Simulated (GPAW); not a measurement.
# Calculated records

### Core-hole calculation of the Ga K edge in zinc-blende (GaAs)₁₋ₓ(GaP)ₓ at x = 0.25

The cell holds 16 atoms: 8 Ga, 6 As and 2 P. Its edges and angles: a = 7.923 Å, b = 7.923 Å, c = 7.923 Å, α = 60.0°, β = 60.0°, γ = 60.0°. 16-atom zinc-blende cell, 2 of 8 As sites taken by P at random, lattice constants typed for the ends and interpolated (Vegard), atoms relaxed.

* method: X-ray absorption from dipole matrix elements to empty bands, plane-wave PAW PBE (and 2 further levels or steps)
* program: GPAW 26.7.0
* settings of one run: absorber element Ga, edge K, core hole XCH, cutoff 400 eV, 3×3×3 k-mesh, smearing width 0.04 eV, charge keyword -1 e, hole distance 7.923 Å, k mesh spectrum 4×4×4, empty bands 180, core width tabulated 1.82 eV
* cost: 4 runs, 6.6 min in all on 4 MPI ranks of Intel Xeon Platinum 8375C at 2.90GHz (Ice Lake), shared host (the runs of this entry)
* absorber and edge: Ga K, atom 1 of the ground-state input (counted from 1)
* surroundings: 1 P at 2.38 Å and 3 As at 2.44 Å (distorted tetrahedral)
* highest intensity below 24 eV: 4.2 eV above the zero, height 1.82

The Ga K edge of atom 1, with 1 P at 2.38 Å and 3 As at 2.44 Å (distorted tetrahedral), has its highest intensity of the first 24 eV at 4.2 eV above the zero, 1.8 times the mean level of the first 20 eV (Gaussian full width 1.82 eV up to 4 eV, rising linearly to 3.5 eV at 25 eV). The script folds with a Gaussian, whereas the core hole's own line is a Lorentzian, so the onset is too steep and the first peak too high.

[Hosts, paths, dates, database ids (printed as entryN), source tags and the programs' standing remarks are cut or masked in the printed files.]

[Lists of maxima count a maximum above −3 eV only where it reaches 4 % of the highest in the window and stands out from its surroundings by 2 % of it (1.5 % where it reaches 55 %); shoulders and weaker maxima are passed over, and of the rest the first, up to two pre-edge ones and the few strongest are named.]
